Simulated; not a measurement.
## black arsenene monolayer: dipole of the cell against applied field, fitted and tested on a withheld row

System: black arsenene monolayer, 4 As in the cell. Cell as run: a = 4.516, b = 3.697, c = 20.405 Å, angles 90.0, 90.0, 90.0°, 4 atoms. From the study “Black arsenene monolayer in a perpendicular field”.

Method: plane-wave DFT, PBE-D3(BJ), built-in PAW; response to a field along the normal, atoms held. Semilocal functionals give gaps that are too small, and excitons are not included. Spin-orbit coupling is left out.

Computed values, one withheld:

```csv
applied field (V/Å),dipole of the cell (e·Å)
-0.2,-0.0928
-0.1,?
0,0.0000
0.1,0.0464
0.2,0.0928
0.35,0.1625
```

Fit the rows given and predict the dipole of the cell at applied field = -0.1 V/Å.

**Law.** In a weak field the induced dipole is proportional to the field, so the points should lie on a straight line whose intercept is the permanent dipole. In symbols, p = c0 + c1 F, with dipole of the cell in e·Å.

**Fit.** Least squares on 5 rows: the means are 0.09 for F and 0.04178 for the value; the sums about the means are Sxx = 0.172 and Sxy = 0.079834. So c1 = Sxy/Sxx = 0.464151 and c0 = 0.04178 − c1 × 0.09 = 6.3953e-6.

```csv
applied field (V/Å),computed,fit,computed − fit
-0.2,-0.0928,-0.09282,0.00002
0,0.0000,0.00001,-0.00001
0.1,0.0464,0.04642,-0.00002
0.2,0.0928,0.09284,-0.00004
0.35,0.1625,0.16246,0.00004
```

The slope, 0.464 e Å²/V, is the response of the cell; times 14.40 eV Å it is a polarisability volume α of 6.68 Å³. Over the cell's area of 16.69 Å², 4πα/A = 5.03 Å, which in a slab model is d (1 − 1/ε).

**Prediction.** At applied field = -0.1 V/Å the law predicts -0.04641 e·Å. The computed value is -0.0464 e·Å, within one unit of its last digit of the prediction. The row lies between fitted rows, so this is an interpolation. The miss is of the size of the rounding of the printed values.

Wall times in the study that this comes from, which may hold more runs than are used here (PBE-D3(BJ), As, 4 atoms, k-mesh 10×12×1, cutoff 420 eV), all on 2 threads of AMD EPYC 7R43 (Zen 3), shared host:

| run | runs | wall time |
| --- | --- | --- |
| SCF, bands and DOS | 2 | 1.9 min each |
| SCF and bands | 4 | 57 to 71 s each |

[Logs are printed without paths, hosts, clocks, repeated set-up lines and the standing remarks that a program may print on its own settings, such as how far it seeks lower states.]

[Hosts, paths, dates, database ids (printed as entryN), source tags and the programs' standing remarks are cut or masked in the printed files.]

[Maps of the electrostatic potential energy from the program leave out the sawtooth potential of an applied field or a dipole correction, so their vacuum need not be flat; planar profiles and work functions include it.]
